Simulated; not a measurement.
## How fast states decay through Hf2AsBr2N

Wanted: the relaxed cell of Hf2AsBr2N, its band edges and its decay constants. It is built by putting As for part of the N in the HfBrN structure of space group R-3m, with the volume rescaled by atomic radii. The parent structure comes from the Materials Project.

Main program and level: unnamed code; PBE DFT, plane waves, PAW files, in the first sound run; inputs show where later runs differ.

The structure was built from a prototype and need not be the compound's stable phase.

**1. The structure**

It takes space group R3m (No. 160, trigonal). The conventional cell has a = 3.721 Å, b = 3.721 Å, c = 31.173 Å, α = 90.00°, β = 90.00°, γ = 120.00°. Nearest to Hf lie 3 N at 2.19 Å and 1 As at 2.21 Å and 3 Br at 2.96 Å. Nearest to Hf lie 3 As at 2.19 Å and 1 N at 2.21 Å and 3 Br at 2.96 Å. Nearest to Br lie 3 Hf at 2.96 Å. Br has 3 Hf at 2.96 Å nearest. Nearest to As lie 4 Hf at 2.19 to 2.21 Å. Nearest to N lie 4 Hf at 2.19 to 2.21 Å. It derives from HfBrN. As for part of the N in the HfBrN structure of space group R-3m. Farther neighbours and most contacts between anions are not listed.

**2. Cell and atoms at rest**

The substituted atoms don't fit the parent's cell, so cell and atoms relax together. A small smearing keeps the run stable in case the gap closes on the way.

input.yaml reads:

```yaml
crystal:
  lattice:
    - [1.8605050547, 1.0741630942, 10.3911587289]
    - [-1.8605050547, 1.0741630942, 10.3911587289]
    - [0.0, -2.1483261884, 10.3911587289]
  atoms:
    - { symbol: Hf, position: [0.20923088, 0.20923088, 0.20923088] }
    - { symbol: Hf, position: [0.79076912, 0.79076912, 0.79076912] }
    - { symbol: Br, position: [0.39200148, 0.39200148, 0.39200148] }
    - { symbol: Br, position: [0.60799852, 0.60799852, 0.60799852] }
    - { symbol: As, position: [0.13823176, 0.13823176, 0.13823176] }
    - { symbol: "N", position: [0.86176824, 0.86176824, 0.86176824] }
kpoints:
  mp_grid: { grid: [6, 6, 6] }
scf:
  occupations: { method: gaussian, width: 0.03 }
hamiltonian:
  xc: pbe
output:
  forces: true
  stress: true
relax:
  f_tol: 0.02
  max_steps: 60
  cell: {}
```

Started as:

```console
dft run input.yaml --threads 2 --pin off --max-ram 4096MiB --backend cpu --events-out ev --progress --plain --runs-dir out
```

Numbers of over 12 decimals in the logs are rounded to 6 here.

The log of the run:

```text
basis.fft_grid_basis auto: the FFT boxes are laid along the combinations [[1, 0, -1], [0, 1, -1], [0, 0, 1]] of the cell's own vectors, 3.721, 3.721 and 10.611 Å long. The dense box has 25×25×72 points. Along the cell's own vectors, as sized, it would have 72×72×72, 8.29 times as many. Of the 6 symmetry operations that the crystal satisfies within crystal.symmetry.tolerance (time reversal apart; of a slab, those that [...]
Engine: dft, x86_64-unknown-linux-gnu
Pseudopotentials: kind: paw
Pseudopotential: Hf, paw, valence charge 26, recommended cutoff 420 eV (normal), Hf.paw
Pseudopotential: Br, paw, valence charge 7, recommended cutoff 420 eV (normal), Br.paw
Pseudopotential: As, paw, valence charge 15, recommended cutoff 420 eV (normal), As.paw
Pseudopotential: N, paw, valence charge 5, recommended cutoff 420 eV (normal), N.paw
Functional definition: PBE
  parameter kappa = 0.804
  parameter beta = 0.066725
  exchange = pbe_x(kappa = kappa, mu = beta*pi^2/3)
  correlation = pbe_c(beta = beta)
Crystal: 6 atoms, lattice volume = 124.600 Å³
Basis set: ecut = 420 eV, 2447 PW (Γ), FFT grids on a1−a3, a2−a3, a3, exchange–correlation on 50×50×144 points (8 copies of the dense FFT grid, shifted against one another)
Bands: 52, of which v1, the nominal top of the filled ones, is band 43 counted from 1 (42 counted from 0)
Symmetry: 6 space group operations
Space group: R3m (ITA 160), of the structure as read, at distance tolerance 5.0e-5 Å
k-points: 32 of 216 (time reversal used)
Non-local potential: Hf, projectors of the file, l = 0: 3, l = 1: 2, l = 2: 2, l = 3: 3
Non-local potential: Br, projectors of the file, l = 0: 2, l = 1: 2, l = 2: 2
Non-local potential: As, projectors of the file, l = 0: 2, l = 1: 2, l = 2: 3, l = 3: 1
Non-local potential: N, projectors of the file, l = 0: 2, l = 1: 2, l = 2: 1
PAW form: soft (Blöchl's): semilocal exchange-correlation on the pseudo side does not see the compensation charge
PAW one-centre angular grid: Hf, 590 points (default); XC on 64 Gauss nodes
PAW one-centre angular grid: Br, 110 points (default); XC on 64 Gauss nodes
PAW one-centre angular grid: As, 590 points (default); XC on 64 Gauss nodes
PAW one-centre angular grid: N, 110 points (default); XC on 64 Gauss nodes
Initial density: superposition of atomic densities (neutral atoms: chi_scale 0, normalization atom), corrected by the library's trained network
Initial wavefunctions: pseudopotential atomic-orbital guess
Functional: x = pbe(κ = 0.804, μ = 0.219515), c = pbe(β = 0.066725)
SCF iter   1: F=—  HF=-42250.472493 eV  |F-HF|=—  |Δ(HF+E_count)|=         —  Δρ=4.80e-3  dr2=9.60e-2  ethr=1.77e-3  ⟨swp⟩=6.2  Hψ=6057  notcnv=0
preconditioner: auto → Resta (q_TF=auto, 2.565 Å⁻¹)  ε∞=5.3  [insulator: Δε(μ)=0.927 eV  Ē_g=12.497 eV  σ=0.030 eV  W_gap=1.00  n_scr=44 (ndim 8)  ℏωp=25.8 eV  f_vac=0.149  D(μ)=0.00/eV (n_scr^D=0)  ε∞_Penn≈5.3]
SCF iter   2: F=—  HF=-42250.457997 eV  |F-HF|=—  |Δ(HF+E_count)|=   1.45e-2  Δρ=2.39e-3  dr2=1.07e-2  ethr=1.12e-4  ⟨swp⟩=2.8  Hψ=2811  notcnv=0  defer=106
SCF iter   3: F=—  HF=-42250.457467 eV  |F-HF|=—  |Δ(HF+E_count)|=   5.30e-4  Δρ=1.14e-3  dr2=2.83e-3  ethr=1.25e-5  ⟨swp⟩=2.0  Hψ=2854  notcnv=0  defer=106
SCF iter   4: F=—  HF=-42250.457402 eV  |F-HF|=—  |Δ(HF+E_count)|=   6.50e-5  Δρ=5.45e-4  dr2=6.18e-4  ethr=3.29e-6  ⟨swp⟩=2.1  Hψ=2665  notcnv=0  defer=106
SCF iter   5: F=—  HF=-42250.457332 eV  |F-HF|=—  |Δ(HF+E_count)|=   7.06e-5  Δρ=1.96e-4  dr2=8.38e-5  ethr=7.19e-7  ⟨swp⟩=2.6  Hψ=2597  notcnv=0  defer=106
SCF iter   6: F=—  HF=-42250.457401 eV  |F-HF|=—  |Δ(HF+E_count)|=   6.91e-5  Δρ=9.63e-5  dr2=1.71e-5  ethr=9.74e-8  ⟨swp⟩=2.4  Hψ=2901  notcnv=0  defer=106
SCF iter   7: F=—  HF=-42250.457398 eV  |F-HF|=—  |Δ(HF+E_count)|=   2.90e-6  Δρ=4.07e-5  dr2=2.75e-6  ethr=1.99e-8  ⟨swp⟩=2.6  Hψ=2980  notcnv=0  defer=106
SCF iter   8: F=—  HF=-42250.457400 eV  |F-HF|=—  |Δ(HF+E_count)|=   2.24e-6  Δρ=1.77e-5  dr2=5.57e-7  ethr=3.20e-9  ⟨swp⟩=2.0  Hψ=2629  notcnv=0  defer=106
SCF iter   9: F=—  HF=-42250.457400 eV  |F-HF|=—  |Δ(HF+E_count)|=   3.58e-7  Δρ=1.06e-5  dr2=1.79e-7  ethr=6.48e-10  ⟨swp⟩=2.7  Hψ=2997  notcnv=0  defer=106
SCF iter  10: F=-42250.457400 eV  HF=-42250.457400 eV  |F-HF|=7.72e-9  |Δ(HF+E_count)|=   1.16e-7  Δρ=4.51e-6  dr2=3.10e-8  ethr=1.16e-10  ⟨swp⟩=6.1  Hψ=7068  notcnv=0
SCF 1 converged in 10 iterations: F = -42250.457400 eV  dr2 = 3.10e-8
  greatest PAW one-centre occupation: 1.000 electrons in one spin orbital (limit 2), on the As atom at site 4 (counted from 0), in its partial waves of l = 2
relax step   1: F+E_penalty+E_count = -42250.45740039 eV  Δ(F+E_penalty+E_count) = +0.000e0 eV  max|allowed force component| = 7.479e0 eV/Å  Δτ_max = 0.0000 Å  P = +28.005 GPa  Ω = 124.600 Å³  (10 SCF iters, dr2 threshold 1.00e-7 eV, accepted)
Crystal: 6 atoms, lattice volume = 139.436 Å³
Basis set: ecut = 420 eV, 2729 PW (Γ), FFT grids on a1−a3, a2−a3, a3, exchange–correlation on 50×50×144 points (8 copies of the dense FFT grid, shifted against one another)
Initial density: handed on by an earlier stage of this run
Initial wavefunctions: those handed on with the density
SCF iter   1: F=—  HF=-42254.062953 eV  |F-HF|=—  |Δ(HF+E_count)|=         —  Δρ=3.22e-2  dr2=4.77e0  ethr=3.10e-3  ⟨swp⟩=9.3  Hψ=7323  notcnv=0
preconditioner: auto → Resta (q_TF=auto, 2.517 Å⁻¹)  ε∞=5.1  [insulator: Δε(μ)=1.438 eV  Ē_g=12.085 eV  σ=0.030 eV  W_gap=1.00  n_scr=44 (ndim 8)  ℏωp=24.4 eV  f_vac=0.177  D(μ)=0.00/eV (n_scr^D=0)  ε∞_Penn≈5.1]
SCF iter   2: F=—  HF=-42253.299934 eV  |F-HF|=—  |Δ(HF+E_count)|=   7.63e-1  Δρ=1.47e-2  dr2=5.42e-1  ethr=3.10e-3  ⟨swp⟩=3.0  Hψ=2461  notcnv=0  defer=113
SCF iter   3: F=—  HF=-42253.205950 eV  |F-HF|=—  |Δ(HF+E_count)|=   9.40e-2  Δρ=7.20e-3  dr2=1.14e-1  ethr=6.30e-4  ⟨swp⟩=3.0  Hψ=2642  notcnv=0  defer=113
SCF iter   4: F=—  HF=-42253.188017 eV  |F-HF|=—  |Δ(HF+E_count)|=   1.79e-2  Δρ=2.67e-3  dr2=9.70e-3  ethr=1.33e-4  ⟨swp⟩=3.0  Hψ=2716  notcnv=0  defer=113
SCF iter   5: F=—  HF=-42253.187668 eV  |F-HF|=—  |Δ(HF+E_count)|=   3.49e-4  Δρ=8.86e-4  dr2=1.43e-3  ethr=1.13e-5  ⟨swp⟩=2.0  Hψ=3206  notcnv=0  defer=113
SCF iter   6: F=—  HF=-42253.187102 eV  |F-HF|=—  |Δ(HF+E_count)|=   5.66e-4  Δρ=4.12e-4  dr2=3.44e-4  ethr=1.67e-6  ⟨swp⟩=2.0  Hψ=2927  notcnv=0  defer=113
SCF iter   7: F=—  HF=-42253.187256 eV  |F-HF|=—  |Δ(HF+E_count)|=   1.54e-4  Δρ=1.34e-4  dr2=5.68e-5  ethr=4.00e-7  ⟨swp⟩=2.0  Hψ=2510  notcnv=0  defer=113
[...]
relax step  13: F+E_penalty+E_count = -42255.58745894 eV  Δ(F+E_penalty+E_count) = -1.931e-3 eV  max|allowed force component| = 8.002e-2 eV/Å  Δτ_max = 0.0254 Å  P = -0.007 GPa  Ω = 135.010 Å³  energy of the carried Pulay correction = -8.287e-3 eV  (8 SCF iters, dr2 threshold 5.24e-7 eV, accepted)
relax step  14: F+E_penalty+E_count = -42255.58784061 eV  Δ(F+E_penalty+E_count) = -3.817e-4 eV  max|allowed force component| = 2.014e-2 eV/Å  Δτ_max = 0.0125 Å  P = -0.041 GPa  Ω = 135.524 Å³  energy of the carried Pulay correction = -8.679e-3 eV  (7 SCF iters, dr2 threshold 4.00e-7 eV, accepted)
relax step  15: F+E_penalty+E_count = -42255.58803424 eV  Δ(F+E_penalty+E_count) = -1.936e-4 eV  max|allowed force component| = 5.874e-3 eV/Å  Δτ_max = 0.0045 Å  P = +0.030 GPa  Ω = 135.336 Å³  energy of the carried Pulay correction = -8.535e-3 eV  (8 SCF iters, dr2 threshold 2.54e-8 eV, accepted)
relax step  16: F+E_penalty+E_count = -42255.62755808 eV  Δ(F+E_penalty+E_count) = -3.952e-2 eV  max|allowed force component| = 4.798e-3 eV/Å  Δτ_max = 0.0000 Å  P = +0.366 GPa  Ω = 135.336 Å³  stress off target by 9.49e-1 GPa  SCF on the basis re-selected at this cell (its energy is not comparable with the rows above)  (10 SCF iters)
relax step  17: F+E_penalty+E_count = -42255.63790823 eV  Δ(F+E_penalty+E_count) = -1.035e-2 eV  max|allowed force component| = 7.736e-2 eV/Å  Δτ_max = 0.0439 Å  P = +0.108 GPa  Ω = 138.115 Å³  energy of the carried Pulay correction = -1.696e-3 eV  (8 SCF iters, dr2 threshold 6.00e-7 eV, accepted)
relax step  18: F+E_penalty+E_count = -42255.64057484 eV  Δ(F+E_penalty+E_count) = -2.667e-3 eV  max|allowed force component| = 3.335e-2 eV/Å  Δτ_max = 0.0420 Å  P = +0.089 GPa  Ω = 140.186 Å³  energy of the carried Pulay correction = -3.126e-3 eV  (8 SCF iters, dr2 threshold 3.74e-7 eV, accepted)
relax step  19: F+E_penalty+E_count = -42255.64053698 eV  Δ(F+E_penalty+E_count) = +3.786e-5 eV  max|allowed force component| = 7.318e-3 eV/Å  Δτ_max = 0.0164 Å  P = -0.007 GPa  Ω = 141.153 Å³  energy of the carried Pulay correction = -3.852e-3 eV  (8 SCF iters, dr2 threshold 6.95e-8 eV, accepted)
relax step  20: F+E_penalty+E_count = -42255.63977083 eV  Δ(F+E_penalty+E_count) = +7.661e-4 eV  max|allowed force component| = 2.833e-2 eV/Å  Δτ_max = 0.0346 Å  P = +0.040 GPa  Ω = 142.078 Å³  energy of the carried Pulay correction = -4.564e-3 eV  (13 SCF iters, rejected (line search))
relax step  21: F+E_penalty+E_count = -42255.64034428 eV  Δ(F+E_penalty+E_count) = +1.927e-4 eV  max|allowed force component| = 4.495e-3 eV/Å  Δτ_max = 0.0119 Å  P = -0.004 GPa  Ω = 141.636 Å³  energy of the carried Pulay correction = -4.223e-3 eV  (13 SCF iters, accepted)
relax step  22: F+E_penalty+E_count = -42255.64013866 eV  Δ(F+E_penalty+E_count) = +2.056e-4 eV  max|allowed force component| = 4.688e-3 eV/Å  Δτ_max = 0.0089 Å  P = -0.002 GPa  Ω = 141.954 Å³  energy of the carried Pulay correction = -4.470e-3 eV  (11 SCF iters, accepted)
relax step  23: F+E_penalty+E_count = -42255.64572560 eV  Δ(F+E_penalty+E_count) = -5.587e-3 eV  max|allowed force component| = 4.204e-3 eV/Å  Δτ_max = 0.0000 Å  P = +0.006 GPa  Ω = 141.954 Å³  stress off target by 5.01e-2 GPa  SCF on the basis re-selected at this cell (its energy is not comparable with the rows above)  (8 SCF iters)
relax step  24: F+E_penalty+E_count = -42255.64540580 eV  Δ(F+E_penalty+E_count) = +3.198e-4 eV  max|allowed force component| = 1.571e-2 eV/Å  Δτ_max = 0.0164 Å  P = +0.017 GPa  Ω = 142.846 Å³  energy of the carried Pulay correction = -4.961e-4 eV  (10 SCF iters, dr2 threshold 6.29e-9 eV, accepted)
iter 1 solved again at ethr=1.21e-7 eV; its pass at ethr=3.10e-3 eV (dr2=1.04e-4 eV) is discarded
SCF iter   1: F=—  HF=-42255.645837 eV  |F-HF|=—  |Δ(HF+E_count)|=         —  Δρ=1.72e-5  dr2=5.95e-8  ethr=1.21e-7  ⟨swp⟩=4.6  Hψ=11906  notcnv=0
preconditioner: auto → Resta (q_TF=auto, 2.507 Å⁻¹)  ε∞=5.0  [insulator: Δε(μ)=0.652 eV  Ē_g=12.104 eV  σ=0.030 eV  W_gap=1.00  n_scr=46 (ndim 8)  ℏωp=24.1 eV  f_vac=0.136  D(μ)=0.00/eV (n_scr^D=0)  ε∞_Penn≈5.0]
SCF iter   2: F=—  HF=-42255.645873 eV  |F-HF|=—  |Δ(HF+E_count)|=   3.69e-5  Δρ=9.46e-6  dr2=3.33e-8  ethr=6.91e-11  ⟨swp⟩=3.2  Hψ=4121  notcnv=0
SCF iter   3: F=—  HF=-42255.645874 eV  |F-HF|=—  |Δ(HF+E_count)|=   2.27e-7  Δρ=4.91e-6  dr2=5.04e-9  ethr=3.87e-11  ⟨swp⟩=2.0  Hψ=2617  notcnv=0
SCF iter   4: F=—  HF=-42255.645874 eV  |F-HF|=—  |Δ(HF+E_count)|=   8.83e-8  Δρ=6.46e-7  dr2=5.61e-10  ethr=5.86e-12  ⟨swp⟩=2.0  Hψ=2574  notcnv=0
SCF iter   5: F=—  HF=-42255.645874 eV  |F-HF|=—  |Δ(HF+E_count)|=  6.40e-10  Δρ=2.25e-7  dr2=6.24e-11  ethr=1.00e-12  ⟨swp⟩=2.0  Hψ=2964  notcnv=0
SCF iter   6: F=-42255.645874 eV  HF=-42255.645874 eV  |F-HF|=0.00e0  |Δ(HF+E_count)|=  1.24e-10  Δρ=8.99e-8  dr2=1.56e-11  ethr=1.00e-12  ⟨swp⟩=5.0  Hψ=6663  notcnv=0
SCF 25 converged in 6 iterations: F = -42255.645874 eV  dr2 = 1.56e-11
relax step  25: F+E_penalty+E_count = -42255.64587375 eV  Δ(F+E_penalty+E_count) = -4.680e-4 eV  max|allowed force component| = 1.569e-2 eV/Å  Δτ_max = 0.0000 Å  P = +0.017 GPa  Ω = 142.846 Å³  stress off target by 1.80e-2 GPa  SCF on the basis re-selected at this cell (its energy is not comparable with the rows above)  (6 SCF iters)
basis re-selected at this cell: Δ(F+E_penalty+E_count) = -4.680e-4 eV, ΔP = -0.000 GPa vs the last step (what re-selecting the basis moved, of the pressure what is left beyond the Pulay correction that the steps carried, after the strain that the cell walked since its last selection, with what the two solves' SCF thresholds leave and, on support functions, any second-order correction that the steps lacked; it is no m [...]
SCF converged after 6 iterations
Free energy (F): -42255.645874 eV
Harris-Foulkes:  -42255.645874 eV  (|F-HF|=0.00e0)
Internal energy: -42255.645874 eV  (E = F + TS)
E sigma→0 (E₀):  -42255.645874 eV
Fermi energy:    9.484415 eV
--- Per-component energies (eV) ---
  E_band       = -669.652784
  E_kinetic    = 1341.390204
  E_local      = -24020.388493  (includes V_loc(G=0)·N_el)
  E_nonlocal   = -2972.641571
  E_hartree    = 11416.949983
  E_xc         = -1266.840282
  E_vxc        = -893.173864  (∫ρ·V_xc dr)
  E_paw        = -20308.430427  (= ΣΔE_a)
  E_vpaw       = 3041.260780  (= ΣTr[D̂ρ^β])
  E_aug_tail   = 0.000097  (compensation charges beyond the density's cutoff)
  E_ewald      = -6445.685383
  E_smearing   = -0.000000  (= −TS)
  E_closure    = 0.000000  (closes the sum)
  Σ components = -42255.645874   (vs F -42255.645874, Δ=0.00e0)
--- Forces (eV/Å), atoms counted from 1 ---
  atom   1  Hf     0.00000000    -0.00000000     0.00365096
  atom   2  Hf    -0.00000000     0.00000000    -0.00543239
  atom   3  Br     0.00000000     0.00000000     0.00642626
  atom   4  Br     0.00000000    -0.00000000     0.00863327
  atom   5  As    -0.00000000     0.00000000     0.00240862
  atom   6  N     -0.00000000     0.00000000    -0.01569066
  max |Σ_I F_I| component: 3.92e-6 eV/Å
--- Stress (GPa, compression-positive) ---
        0.017997       0.000000      -0.000000
        0.000000       0.017997      -0.000000
       -0.000000      -0.000000       0.015763
  P = ⅓ Tr σ = 0.0173 GPa (0.173 kbar)
--- Relaxed structure (22 steps of the walk, 19 accepted, 3 SCFs on fresh bases) ---
  F+E_penalty+E_count = -42255.64587375 eV   max|allowed force component| = 1.569e-2 eV/Å   (the final SCF, on the basis selected at the relaxed cell)
  cell:  # Å, volume = 142.8461 Å³
    - [1.793834, 1.035671, 12.814842]
    - [-1.793834, 1.035671, 12.814842]
    - [0, -2.071341, 12.814842]
  atoms:
    - { symbol: Hf, position: [0.226049, 0.226049, 0.226049] }
    - { symbol: Hf, position: [0.764037, 0.764037, 0.764037] }
    - { symbol: Br, position: [0.380727, 0.380727, 0.380727] }
    - { symbol: Br, position: [0.611942, 0.611942, 0.611942] }
    - { symbol: As, position: [0.136912, 0.136912, 0.136912] }
    - { symbol: N, position: [0.880334, 0.880334, 0.880334] }
```

It took 99 s on 2 threads of AMD EPYC 9R45, shared host; peak memory 0.58 GiB; 3.2 min of CPU time.

Step by step (22 of 25):

```
step  energy less that of the first step (eV)  largest force component (eV/Å)  pressure (GPa)  volume (Å³)
   1                                   0.0000                          7.4786           28.01       124.60
   2                                  -2.7299                          1.7329            7.57       139.44
   3                                  -3.1023                          1.0514            1.44       149.80
   4                                  -3.3522                          1.1229           -1.98       150.04
   6                                  -4.3527                          2.2609           -4.37       142.74
   7                                  -4.7926                          1.8533            0.20       131.59
   8                                  -4.9681                          0.9076            1.40       127.40
   9                                  -4.8310                          2.1618            6.30       128.39
  10                                  -5.1070                          0.4215            0.46       132.79
  11                                  -5.0885                          0.5805           -1.03       138.16
  12                                  -5.1281                          0.0915            0.14       134.58
  14                                  -5.1304                          0.0201           -0.04       135.52
  15                                  -5.1306                          0.0059            0.03       135.34
 16*                                  -5.1702                          0.0048            0.37       135.34
  17                                  -5.1805                          0.0774            0.11       138.12
  18                                  -5.1832                          0.0333            0.09       140.19
  19                                  -5.1831                          0.0073           -0.01       141.15
  20                                  -5.1824                          0.0283            0.04       142.08
  22                                  -5.1827                          0.0047            0.00       141.95
 23*                                  -5.1883                          0.0042            0.01       141.95
  24                                  -5.1880                          0.0157            0.02       142.85
 25*                                  -5.1885                          0.0157            0.02       142.85
```

Relaxation steps marked * repeat the geometry before them on a plane-wave basis chosen anew for their cell, so energy and pressure can jump there. Other such steps can lie between the rows shown. Relaxation steps 9, 11, 20 were tried and not accepted.

Forces are held to the 6 operations that the run works with; a distortion that breaks them can't arise in this run.

```csv
cell as run,before,after,change
a (Å),10.611,12.981,+22.3 %
b (Å),10.611,12.981,+22.3 %
c (Å),10.611,12.981,+22.3 %
α (°),20.20,15.89,-21.3 %
β (°),20.20,15.89,-21.3 %
γ (°),20.20,15.89,-21.3 %
volume (Å³/atom),20.77,23.81,+14.6 %
```

The atoms that moved most (Å, as changes of fractional coordinates times the final cell):

| atom | dx | dy | dz | length |
| --- | --- | --- | --- | --- |
| Hf2 | 0.000 | 0.000 | -1.028 | 1.028 |
| N6 | 0.000 | 0.000 | 0.714 | 0.714 |
| Hf1 | 0.000 | 0.000 | 0.647 | 0.647 |
| Br3 | 0.000 | 0.000 | -0.433 | 0.433 |
| Br4 | 0.000 | 0.000 | 0.152 | 0.152 |
| As5 | 0.000 | 0.000 | -0.051 | 0.051 |

Final coordinates:

```xyz
6
Lattice="1.7938 1.0357 12.8148 -1.7938 1.0357 12.8148 0.0000 -2.0713 12.8148" Properties=species:S:1:pos:R:3 pbc="T T T"
Hf    0.0000    0.0000    8.6903
Hf    0.0000    0.0000   29.3730
Br    0.0000    0.0000   14.6369
Br    0.0000    0.0000   23.5258
As    0.0000    0.0000    5.2635
N     0.0000    0.0000   33.8440
```

This step gave:

```
free energy  : -42255.6459 eV
Fermi energy : 9.484 eV
pressure     : 0.01725 GPa
```

The largest force component on a free atom ends at 0.016 eV/Å.

(Continued in part 2 of 3.)

[Logs are printed without paths, hosts, clocks, repeated set-up lines and the standing remarks that a program may print on its own settings, such as how far it seeks lower states.]

[Hosts, paths, dates, database ids (printed as entryN), source tags and the programs' standing remarks are cut or masked in the printed files.]
